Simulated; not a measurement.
**Simulated STM of Nb(110)-(2x1) missing row**

Aim: Tersoff-Hamann images and vacuum spectra of Nb(110)-(2x1) missing row.

Calculated with an electronic-structure code; plane-wave DFT, PBE, built-in PAW, in the first sound run; inputs show where later runs differ.

**1. Set-up**

The cell holds 7 atoms: 7 Nb. Its edges and angles: a = 5.716 Å, b = 2.858 Å, c = 24.000 Å, α = 90.0°, β = 90.0°, γ = 70.5°. Vacuum lies along c.

**2. Relaxation**

The structure is relaxed first, because levels and dipoles at a surface follow the positions of the outer atoms.

Input file input.yaml:

```yaml
crystal:
  lattice:
    - [5.715767665, 0.0, 0.0]
    - [0.9526279442, 2.6944387171, 0.0]
    - [0.0, 0.0, 24.0003571337]
  atoms:
    - { symbol: Nb, position: [0.0, 0.0, 0.3541613965] }
    - { symbol: Nb, position: [0.5, 0.0, 0.3541613965] }
    - { symbol: Nb, position: [0.25, 0.5, 0.4513871322] }
    - { symbol: Nb, position: [0.75, 0.5, 0.4513871322] }
    - { symbol: Nb, position: [0.0, 0.0, 0.5486128678] }
    - { symbol: Nb, position: [0.5, 0.0, 0.5486128678] }
    - { symbol: Nb, position: [0.25, 0.5, 0.6458386035] }
kpoints:
  mp_grid: { grid: [5, 10, 1] }
hamiltonian:
  xc: pbe
scf:
  occupations: { method: fermi_dirac, width: 0.1 }
  convergence: { dr2_threshold: 1.0e-08 }
efield:
  axis: 3
  dipole_correction: true
  ramp_position: 0.97
  ramp_width: 0.06
relax:
  f_tol: 0.015
  max_steps: 90
  constraints: [{ sites: [0, 1, 2, 3] }]
output:
  write_potential: true
  write_density: true
  volumetric_format: npy
```

On the command line:

```
dft run input.yaml --threads 2 --pin off --max-ram 3072MiB --backend cpu --events-out ev --progress --plain --runs-dir out
```

Numbers of over 12 decimals in the logs are rounded to 6 here.

Output:

```text
Engine: dft, x86_64-unknown-linux-gnu
Pseudopotentials: kind: paw
Pseudopotential: Nb, paw, valence charge 13, recommended cutoff 420 eV (normal), Nb.paw
Functional definition: PBE
  parameter kappa = 0.804
  parameter beta = 0.066725
  exchange = pbe_x(kappa = kappa, mu = beta*pi^2/3)
  correlation = pbe_c(beta = beta)
Crystal: 7 atoms, lattice volume = 369.624 Å³
Basis set: ecut = 420 eV, 7213 PW (Γ), exchange–correlation on 80×40×324 points (8 copies of the dense FFT grid, shifted against one another)
Bands: 55, of which v1, the nominal top of the filled ones, is band 46 counted from 1 (45 counted from 0)
Symmetry: 2 space group operations
Space group: P2 (ITA 3), of the structure as read, at distance tolerance 7.2e-5 Å
k-points: 26 of 50
Non-local potential: Nb, projectors of the file, l = 0: 3, l = 1: 2, l = 2: 2, l = 3: 1
PAW form: soft (Blöchl's): semilocal exchange-correlation on the pseudo side does not see the compensation charge
PAW one-centre angular grid: Nb, 590 points (default); XC on 64 Gauss nodes
Initial density: superposition of atomic densities (neutral atoms: chi_scale 0, normalization atom), corrected by the library's trained network
Initial wavefunctions: pseudopotential atomic-orbital guess
Functional: x = pbe(κ = 0.804, μ = 0.219515), c = pbe(β = 0.066725)
SCF iter   1: F=—  HF=-31860.814493 eV  |F-HF|=—  |Δ(HF+E_count)|=         —  Δρ=6.44e-3  dr2=3.35e0  ethr=1.77e-3  p=0.112 e·Å  D=5.49e-2 V/Å  ΔV_dip=-1.32 eV  dr2_dipole=1.29e0  V_vac-E_F(+/−)=3.53/4.85 eV  ⟨swp⟩=9.4  Hψ=6853  notcnv=0
efield: sawtooth ramp at fractional position 0.9700 (set: `efield.ramp_position`, or a place that a band, a saddle search or an elastic batch's reference lends), width 0.0600; the density the first Hamiltonian is built on has a dipole p = 0.112 e·Å; the dipole correction subtracts the counter field D = 5.49e-2 V/Å, which shifts the + side's vacuum level by -1.32 eV against the − side's; the planar-averaged density in the ramp window peaks in size at 2.6e-5 e/Å³
preconditioner: auto → LDOS  [metal: Δε(μ)=0.019 eV  Ē_g=2.939 eV  σ=0.100 eV  W_gap=0.05  n_scr=42 (ndim 8)  ℏωp=11.4 eV  f_vac=0.555  D(μ)=10.16/eV (n_scr^D=46)  β→1.0]
SCF iter   2: F=—  HF=-31860.744163 eV  |F-HF|=—  |Δ(HF+E_count)|=   7.03e-2  Δρ=2.04e-3  dr2=3.35e-2  ethr=1.77e-3  p=0.077 e·Å  D=3.76e-2 V/Å  ΔV_dip=-0.90 eV  dr2_dipole=1.73e-3  V_vac-E_F(+/−)=3.63/4.53 eV  ⟨swp⟩=1.8  Hψ=1718  notcnv=0
SCF iter   3: F=—  HF=-31860.745860 eV  |F-HF|=—  |Δ(HF+E_count)|=   1.70e-3  Δρ=9.85e-4  dr2=1.66e-2  ethr=3.68e-5  p=0.084 e·Å  D=4.12e-2 V/Å  ΔV_dip=-0.99 eV  dr2_dipole=5.55e-3  V_vac-E_F(+/−)=3.56/4.55 eV  ⟨swp⟩=2.1  Hψ=2603  notcnv=0
SCF iter   4: F=—  HF=-31860.744141 eV  |F-HF|=—  |Δ(HF+E_count)|=   1.72e-3  Δρ=2.46e-4  dr2=7.87e-4  ethr=1.82e-5  p=0.082 e·Å  D=3.99e-2 V/Å  ΔV_dip=-0.96 eV  dr2_dipole=3.16e-4  V_vac-E_F(+/−)=3.58/4.54 eV  ⟨swp⟩=2.0  Hψ=1857  notcnv=0
SCF iter   5: F=—  HF=-31860.744122 eV  |F-HF|=—  |Δ(HF+E_count)|=   1.86e-5  Δρ=6.93e-5  dr2=8.97e-5  ethr=8.65e-7  p=0.081 e·Å  D=3.96e-2 V/Å  ΔV_dip=-0.95 eV  dr2_dipole=3.37e-5  V_vac-E_F(+/−)=3.58/4.53 eV  ⟨swp⟩=2.0  Hψ=1966  notcnv=0
SCF iter   6: F=—  HF=-31860.744148 eV  |F-HF|=—  |Δ(HF+E_count)|=   2.56e-5  Δρ=2.39e-5  dr2=5.22e-6  ethr=9.86e-8  p=0.081 e·Å  D=3.94e-2 V/Å  ΔV_dip=-0.95 eV  dr2_dipole=1.15e-6  V_vac-E_F(+/−)=3.59/4.53 eV  ⟨swp⟩=2.0  Hψ=1886  notcnv=0
SCF iter   7: F=—  HF=-31860.744189 eV  |F-HF|=—  |Δ(HF+E_count)|=   4.13e-5  Δρ=8.24e-6  dr2=6.12e-7  ethr=5.73e-9  p=0.080 e·Å  D=3.94e-2 V/Å  ΔV_dip=-0.95 eV  dr2_dipole=1.20e-9  V_vac-E_F(+/−)=3.59/4.53 eV  ⟨swp⟩=3.0  Hψ=3013  notcnv=0
SCF iter   8: F=—  HF=-31860.744189 eV  |F-HF|=—  |Δ(HF+E_count)|=   2.27e-7  Δρ=2.81e-6  dr2=1.10e-7  ethr=6.73e-10  p=0.080 e·Å  D=3.93e-2 V/Å  ΔV_dip=-0.94 eV  dr2_dipole=1.68e-8  V_vac-E_F(+/−)=3.59/4.53 eV  ⟨swp⟩=2.3  Hψ=2208  notcnv=0
SCF iter   9: F=—  HF=-31860.744190 eV  |F-HF|=—  |Δ(HF+E_count)|=   6.37e-8  Δρ=1.05e-6  dr2=1.25e-8  ethr=1.21e-10  p=0.080 e·Å  D=3.93e-2 V/Å  ΔV_dip=-0.94 eV  dr2_dipole=1.40e-13  V_vac-E_F(+/−)=3.59/4.53 eV  ⟨swp⟩=2.4  Hψ=1941  notcnv=0
SCF iter  10: F=-31860.744190 eV  HF=-31860.744190 eV  |F-HF|=4.98e-10  |Δ(HF+E_count)|=   8.31e-9  Δρ=3.73e-7  dr2=1.59e-9  ethr=1.10e-11  p=0.080 e·Å  D=3.93e-2 V/Å  ΔV_dip=-0.94 eV  dr2_dipole=6.11e-11  V_vac-E_F(+/−)=3.59/4.53 eV  ⟨swp⟩=9.4  Hψ=9569  notcnv=0
SCF 1 converged in 10 iterations: F = -31860.744190 eV  dr2 = 1.59e-9
  greatest PAW one-centre occupation: 0.998 electrons in one spin orbital (limit 2), on the Nb atom at site 3 (counted from 0), in its partial waves of l = 0
relax step   1: F+E_penalty+E_count = -31860.74418953 eV  Δ(F+E_penalty+E_count) = +0.000e0 eV  max|allowed force component| = 1.668e0 eV/Å  Δτ_max = 0.0000 Å  (10 SCF iters, accepted)
Initial density: handed on by an earlier stage of this run
Initial wavefunctions: those handed on with the density
iter 1 solved again at ethr=1.79e-3 eV; its pass at ethr=3.10e-3 eV (dr2=1.63e0 eV) is discarded
SCF iter   1: F=—  HF=-31861.133233 eV  |F-HF|=—  |Δ(HF+E_count)|=         —  Δρ=1.00e-2  dr2=2.06e0  ethr=1.79e-3  p=0.080 e·Å  D=3.93e-2 V/Å  ΔV_dip=-0.94 eV  dr2_dipole=4.04e-1  V_vac-E_F(+/−)=3.62/4.57 eV  ⟨swp⟩=1.2  Hψ=4848  notcnv=0
efield: sawtooth ramp at fractional position 0.9700 (set: `efield.ramp_position`, or a place that a band, a saddle search or an elastic batch's reference lends), width 0.0600; the density the first Hamiltonian is built on has a dipole p = 0.080 e·Å; the dipole correction subtracts the counter field D = 3.93e-2 V/Å, which shifts the + side's vacuum level by -0.94 eV against the − side's; the planar-averaged density in the ramp window peaks in size at 1.3e-6 e/Å³
preconditioner: auto → LDOS  [metal: Δε(μ)=0.010 eV  Ē_g=3.005 eV  σ=0.100 eV  W_gap=0.03  n_scr=42 (ndim 8)  ℏωp=11.4 eV  f_vac=0.559  D(μ)=9.93/eV (n_scr^D=46)  β→1.0]
SCF iter   2: F=—  HF=-31861.052047 eV  |F-HF|=—  |Δ(HF+E_count)|=   8.12e-2  Δρ=4.07e-3  dr2=1.44e-1  ethr=1.79e-3  p=0.084 e·Å  D=4.12e-2 V/Å  ΔV_dip=-0.99 eV  dr2_dipole=9.14e-3  V_vac-E_F(+/−)=3.56/4.54 eV  ⟨swp⟩=2.7  Hψ=2118  notcnv=0
SCF iter   3: F=—  HF=-31861.045174 eV  |F-HF|=—  |Δ(HF+E_count)|=   6.87e-3  Δρ=2.37e-3  dr2=7.43e-2  ethr=1.59e-4  p=0.073 e·Å  D=3.55e-2 V/Å  ΔV_dip=-0.85 eV  dr2_dipole=8.22e-5  V_vac-E_F(+/−)=3.69/4.55 eV  ⟨swp⟩=3.1  Hψ=3068  notcnv=0
[...]
SCF iter   6: F=—  HF=-31861.031997 eV  |F-HF|=—  |Δ(HF+E_count)|=   5.05e-6  Δρ=3.41e-5  dr2=1.75e-5  ethr=1.80e-7  p=0.073 e·Å  D=3.57e-2 V/Å  ΔV_dip=-0.86 eV  dr2_dipole=1.26e-6  V_vac-E_F(+/−)=3.69/4.55 eV  ⟨swp⟩=2.2  Hψ=2196  notcnv=0
SCF iter   7: F=—  HF=-31861.031994 eV  |F-HF|=—  |Δ(HF+E_count)|=   2.75e-6  Δρ=1.63e-5  dr2=2.51e-6  ethr=1.93e-8  p=0.072 e·Å  D=3.54e-2 V/Å  ΔV_dip=-0.85 eV  dr2_dipole=5.33e-8  V_vac-E_F(+/−)=3.70/4.55 eV  ⟨swp⟩=2.5  Hψ=2115  notcnv=0
SCF iter   8: F=—  HF=-31861.032034 eV  |F-HF|=—  |Δ(HF+E_count)|=   4.02e-5  Δρ=6.09e-6  dr2=3.93e-7  ethr=2.75e-9  p=0.072 e·Å  D=3.54e-2 V/Å  ΔV_dip=-0.85 eV  dr2_dipole=1.19e-10  V_vac-E_F(+/−)=3.70/4.55 eV  ⟨swp⟩=2.7  Hψ=2608  notcnv=0
SCF iter   9: F=—  HF=-31861.032034 eV  |F-HF|=—  |Δ(HF+E_count)|=   1.04e-7  Δρ=1.92e-6  dr2=1.70e-8  ethr=4.31e-10  p=0.072 e·Å  D=3.53e-2 V/Å  ΔV_dip=-0.85 eV  dr2_dipole=1.24e-9  V_vac-E_F(+/−)=3.70/4.55 eV  ⟨swp⟩=3.1  Hψ=2885  notcnv=0
SCF iter  10: F=-31861.032034 eV  HF=-31861.032034 eV  |F-HF|=7.60e-9  |Δ(HF+E_count)|=   6.23e-8  Δρ=7.01e-7  dr2=3.89e-9  ethr=1.10e-11  p=0.072 e·Å  D=3.53e-2 V/Å  ΔV_dip=-0.85 eV  dr2_dipole=4.71e-10  V_vac-E_F(+/−)=3.70/4.55 eV  ⟨swp⟩=10.0  Hψ=10169  notcnv=0
SCF 3 converged in 10 iterations: F = -31861.032034 eV  dr2 = 3.89e-9
relax step   3: F+E_penalty+E_count = -31861.03203447 eV  Δ(F+E_penalty+E_count) = +3.215e-4 eV  max|allowed force component| = 1.803e-1 eV/Å  Δτ_max = 0.1589 Å  (10 SCF iters, rejected (line search))
[...]
relax step   4: F+E_penalty+E_count = -31861.04820208 eV  Δ(F+E_penalty+E_count) = -1.585e-2 eV  max|allowed force component| = 8.090e-2 eV/Å  Δτ_max = 0.0795 Å  (9 SCF iters, accepted)
SCF iter   1: F=—  HF=-31861.049003 eV  |F-HF|=—  |Δ(HF+E_count)|=         —  Δρ=5.89e-4  dr2=7.43e-3  ethr=1.70e-4  p=0.072 e·Å  D=3.52e-2 V/Å  ΔV_dip=-0.84 eV  dr2_dipole=1.20e-3  V_vac-E_F(+/−)=3.70/4.54 eV  ⟨swp⟩=1.8  Hψ=1971  notcnv=0
efield: sawtooth ramp at fractional position 0.9700 (set: `efield.ramp_position`, or a place that a band, a saddle search or an elastic batch's reference lends), width 0.0600; the density the first Hamiltonian is built on has a dipole p = 0.072 e·Å; the dipole correction subtracts the counter field D = 3.52e-2 V/Å, which shifts the + side's vacuum level by -0.84 eV against the − side's; the planar-averaged density in the ramp window peaks in size at 1.1e-6 e/Å³
preconditioner: auto → LDOS  [metal: Δε(μ)=0.010 eV  Ē_g=3.025 eV  σ=0.100 eV  W_gap=0.02  n_scr=42 (ndim 8)  ℏωp=11.4 eV  f_vac=0.562  D(μ)=9.86/eV (n_scr^D=46)  β→1.0]
SCF iter   2: F=—  HF=-31861.048736 eV  |F-HF|=—  |Δ(HF+E_count)|=   2.67e-4  Δρ=2.35e-4  dr2=6.31e-4  ethr=8.16e-6  p=0.073 e·Å  D=3.55e-2 V/Å  ΔV_dip=-0.85 eV  dr2_dipole=7.16e-6  V_vac-E_F(+/−)=3.69/4.54 eV  ⟨swp⟩=2.0  Hψ=1934  notcnv=0
SCF iter   3: F=—  HF=-31861.048742 eV  |F-HF|=—  |Δ(HF+E_count)|=   5.74e-6  Δρ=1.22e-4  dr2=2.46e-4  ethr=6.93e-7  p=0.072 e·Å  D=3.53e-2 V/Å  ΔV_dip=-0.85 eV  dr2_dipole=3.14e-5  V_vac-E_F(+/−)=3.69/4.54 eV  ⟨swp⟩=3.3  Hψ=2664  notcnv=0
SCF iter   4: F=—  HF=-31861.048716 eV  |F-HF|=—  |Δ(HF+E_count)|=   2.54e-5  Δρ=4.21e-5  dr2=3.06e-5  ethr=2.70e-7  p=0.072 e·Å  D=3.54e-2 V/Å  ΔV_dip=-0.85 eV  dr2_dipole=2.30e-6  V_vac-E_F(+/−)=3.69/4.54 eV  ⟨swp⟩=2.2  Hψ=1955  notcnv=0
SCF iter   5: F=—  HF=-31861.048746 eV  |F-HF|=—  |Δ(HF+E_count)|=   2.94e-5  Δρ=1.02e-5  dr2=2.18e-6  ethr=3.36e-8  p=0.072 e·Å  D=3.54e-2 V/Å  ΔV_dip=-0.85 eV  dr2_dipole=3.66e-7  V_vac-E_F(+/−)=3.69/4.54 eV  ⟨swp⟩=2.3  Hψ=2160  notcnv=0
SCF iter   6: F=—  HF=-31861.048790 eV  |F-HF|=—  |Δ(HF+E_count)|=   4.38e-5  Δρ=2.56e-6  dr2=8.69e-8  ethr=2.40e-9  p=0.072 e·Å  D=3.54e-2 V/Å  ΔV_dip=-0.85 eV  dr2_dipole=6.42e-11  V_vac-E_F(+/−)=3.69/4.54 eV  ⟨swp⟩=2.0  Hψ=1876  notcnv=0
SCF iter   7: F=-31861.048790 eV  HF=-31861.048790 eV  |F-HF|=6.22e-10  |Δ(HF+E_count)|=   2.98e-8  Δρ=8.12e-7  dr2=6.35e-9  ethr=1.10e-11  p=0.072 e·Å  D=3.53e-2 V/Å  ΔV_dip=-0.85 eV  dr2_dipole=1.40e-9  V_vac-E_F(+/−)=3.69/4.54 eV  ⟨swp⟩=10.3  Hψ=10650  notcnv=0
SCF 5 converged in 7 iterations: F = -31861.048790 eV  dr2 = 6.35e-9
relax step   5: F+E_penalty+E_count = -31861.04878954 eV  Δ(F+E_penalty+E_count) = -5.875e-4 eV  max|allowed force component| = 9.133e-3 eV/Å  Δτ_max = 0.0085 Å  (7 SCF iters, accepted)
NSCF: frozen V_eff on 26 k-points
the band table was solved once a step of the walk had ended and its energy, with any forces and stress, was formed, with the checks that follow a solve (6727 applications of the Hamiltonian). They found nothing against the state; the energy, forces and stress were not computed again (output.eigenvalues in the input reference)
WARN: The output density's exchange-correlation potential varies sharply where the density is thin. Do not read a vacuum level from v_tot or v_xc, or from such a field of the output density. On a cell that repeats whose density bears no net charge and no dipole along the vacuum's axis use v_es (v_loc + v_h of the components); under efield.dipole_correction with no amplitude use v_es + v_field, which holds any externa [...]
SCF converged after 7 iterations
Free energy (F): -31861.048790 eV
Harris-Foulkes:  -31861.048790 eV  (|F-HF|=6.22e-10)
Internal energy: -31860.725614 eV  (E = F + TS)
E sigma→0 (E₀):  -31860.887202 eV
Entropy (-TS):   -0.323175 eV (-46.168 meV/atom)
Fermi energy:    3.527923 eV
Dipole field:    D = 0.035306 V/Å  (p = 0.072118 e·Å, saw-weighted, corrected)
Work function:   Φ+ = 3.6936 eV   Φ− = 4.5409 eV
Levels:          The Fermi level and band energies are counted from a zero that moves with the ramp; work functions are not
--- Per-component energies (eV) ---
  E_band       = -1779.411220
  E_kinetic    = 2755.578796
  E_local      = -89510.948653  (includes V_loc(G=0)·N_el)
  E_nonlocal   = 844.985276
  E_hartree    = 43183.175069
  E_xc         = -1222.342395
  E_vxc        = -1481.921228  (∫ρ·V_xc dr)
  E_paw        = -21515.084000  (= ΣΔE_a)
  E_vpaw       = -755.177052  (= ΣTr[D̂ρ^β])
  E_aug_tail   = 0.000046  (compensation charges beyond the density's cutoff)
  E_efield     = 0.001273  (sawtooth field / dipole correction)
  E_vefield    = 1.716291  (∫n·V_field dr)
  E_ewald      = 33603.908973
  E_smearing   = -0.323175  (= −TS)
  E_closure    = -0.000000  (closes the sum)
  Σ components = -31861.048790   (vs F -31861.048790, Δ=0.00e0)
--- Forces (eV/Å), atoms counted from 1 ---
  atom   1  Nb    -0.00706834    -0.11167553     0.34204964
  atom   2  Nb     0.00706834     0.11167553     0.34204964
  atom   3  Nb     0.00000000    -0.00000000    -0.67265682
  atom   4  Nb     0.00000000    -0.00000000    -0.01495086
  atom   5  Nb    -0.00913317    -0.00421802     0.00156110
  atom   6  Nb     0.00913317     0.00421802     0.00156110
  atom   7  Nb     0.00000000     0.00000000     0.00034985
  max |Σ_I F_I| component: 3.64e-5 eV/Å
--- Band table (eV; the first three rows and the last of 26) ---
  k-point 0: bands = [... 42 lower, 3.1216, 3.3395, 3.4546, 3.7549, 3.8811, 4.4739, 4.5917, 4.9792, ... 5 higher]
  k-point 1: bands = [... 42 lower, 3.0264, 3.2782, 3.3893, 3.5827, 3.7995, 4.0434, 4.3208, 4.6424, ... 5 higher]
  k-point 2: bands = [... 42 lower, 2.9556, 3.1059, 3.1564, 3.3055, 3.4113, 3.5736, 4.0071, 4.1938, ... 5 higher]
  k-point 25: bands = [... 42 lower, 2.7226, 2.9474, 3.0391, 3.1432, 3.2501, 3.4407, 3.6344, 4.4575, ... 5 higher]
--- Relaxed structure (5 steps of the walk, 4 accepted, 0 SCFs on fresh bases) ---
  F+E_penalty+E_count = -31861.04878954 eV   max|allowed force component| = 9.133e-3 eV/Å
  atoms:
    - { symbol: Nb, position: [0.0, 0.0, 0.354161] }
    - { symbol: Nb, position: [0.5, 0.0, 0.354161] }
    - { symbol: Nb, position: [0.25, 0.500000, 0.451387] }
    - { symbol: Nb, position: [0.750000, 0.500000, 0.451387] }
    - { symbol: Nb, position: [0.00142952, 0.018305, 0.549605] }
    - { symbol: Nb, position: [0.498570, -0.018305, 0.549605] }
    - { symbol: Nb, position: [0.25, 0.500000, 0.634117] }
```

Wall time 51 s (2 threads of Intel Xeon 6975P-C (Granite Rapids), shared host); peak memory 0.83 GiB.

The steps of the relaxation:

```csv
step,energy less that of the first step (eV),largest force component (eV/Å)
1,0.0000,1.6683
2,-0.2882,0.2543
3,-0.2878,0.1803
4,-0.3040,0.0809
5,-0.3046,0.0091
```

Relaxation step 3 was tried and not accepted.

Forces are held to the 2 operations that the run works with; a distortion that breaks them can't arise in this run.

The atoms that moved most (Å):

```csv
atom,dx,dy,dz,length
Nb7,0.000,0.000,-0.281,0.281
Nb5,0.026,0.049,0.024,0.060
Nb6,-0.026,-0.049,0.024,0.060
```

This step gave:

| Item | Value |
| --- | --- |
| energy at zero smearing | -31860.8872 eV |
| work function, upper face | 3.694 eV |
| work function, lower face | 4.541 eV |
| dipole along the normal | 0.07212 e·Å |
| step between the vacuum levels | -0.8473 eV |

The relaxation took 5 steps and lowered the energy by 0.30 eV; the largest force on the free atoms ends at 0.0091 eV/Å.

The work function of the upper face is 3.69 eV.

(Part 1 of 3 ends here.)

[Logs are printed without paths, hosts, clocks, repeated set-up lines and the standing remarks that a program may print on its own settings, such as how far it seeks lower states.]

[Hosts, paths, dates, database ids (printed as entryN), source tags and the programs' standing remarks are cut or masked in the printed files.]
